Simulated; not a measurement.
# NaGeF3 (model cell, started as cubic perovskite with Ge in the octahedra), mode at Γ of 237.6i cm⁻¹, pattern of space group no. 160: energy from the parent against largest atomic shift, fitted and tested on a withheld row

System: NaGeF3 (model cell, started as cubic perovskite with Ge in the octahedra), mode at Γ of 237.6i cm⁻¹, pattern of space group no. 160, 1 Na, 1 Ge and 3 F in the cell. Cell as run: a = 4.341, b = 4.341, c = 4.341 Å, angles 90.0, 90.0, 90.0°, 5 atoms. From the study “NaGeF3 (model cell, started as cubic perovskite with Ge in the octahedra): a soft mode frozen in”.

Method: DFT PBEsol, scalar-relativistic, plane waves, PAW; PAW set soft_1. Settings shared by all rows: cutoff 420 eV. Each path keeps the symmetry of its pattern, so a lower phase may lie along a pattern not tried. The q mesh stands for a supercell only 8.7 Å across, so branches between the solved wavevectors are rough. The starting cell was built on a prototype and not taken from a measurement, so the phase need not exist.

Computed values, one withheld:

```
largest atomic shift (Å)  energy from the parent (meV/atom)
                       0                                0.0
                    0.04                               -2.0
                    0.08                               -7.5
                    0.14                                  ?
                    0.22                              -34.1
                    0.32                              -17.2
                    0.45                              166.0
```

**Question.** Fit the rows given and predict the energy from the parent at largest atomic shift = 0.14 Å.

**Law.** Measured from the parent, where it is zero, the energy is expanded in even powers of the amplitude, as for a mode whose two signs are alike. In symbols, E = c2 u² + c4 u⁴ + c6 u⁶, with energy from the parent in meV/atom.

**Fit.** Least squares on 5 rows gives c2 = -1193, c4 = 10088 and c6 = -733.52.

```
largest atomic shift (Å)  computed     fit  computed − fit
                    0.04      -2.0   -1.88           -0.12
                    0.08      -7.5   -7.22           -0.28
                    0.22     -34.1  -34.19            0.09
                    0.32     -17.2  -17.17           -0.03
                    0.45     166.0  166.00            0.00
```

The quadratic term is negative, so the parent is unstable along this mode; the fit's minimum lies at u = 0.244 Å, 35.4 meV/atom down.

**Prediction.** At largest atomic shift = 0.14 Å the law predicts -19.51 meV/atom. The computed value is -19.9 meV/atom, 0.39 below the prediction. The row lies between fitted rows, so this is an interpolation. The miss is 2.7 times the rms residual of the fit, 0.14.

Measured cost of this study's runs, whether or not they are used above (PBEsol, NaGeF3, 5 atoms, cutoff 420 eV), all on 8 threads of Arm Neoverse V1, shared host:

| run | k-mesh | q-mesh | runs | wall time |
| --- | --- | --- | --- | --- |
| SCF | 4×4×4 | – | 1 | 1.1 s |
| cell relaxation | 6×6×6 | – | 2 | 3.4 to 3.5 s each |
| cell relaxation | 8×8×8 | – | 1 | 2.5 s |
| DFPT phonons | 8×8×8 | – | 1 | 46 s |
| cell relaxation | 12×12×12 | – | 2 | 4.1 s to 4.2 min each |
| DFPT phonons | 12×12×12 | – | 1 | 1.9 min |
| DFPT phonons | 12×12×12 | 2×2×2 | 1 | 3.2 min |
| SCF | 12×12×12 | – | 14 | 1.8 to 8.9 s each |
| cell relaxation | 6×6×4 | – | 1 | 15 s |
| DFPT phonons | 6×6×4 | – | 1 | 44 s |

[Logs are printed without paths, hosts, clocks, repeated set-up lines and the standing remarks that a program may print on its own settings, such as how far it seeks lower states.]

[Hosts, paths, dates, database ids (printed as entryN), source tags and the programs' standing remarks are cut or masked in the printed files.]
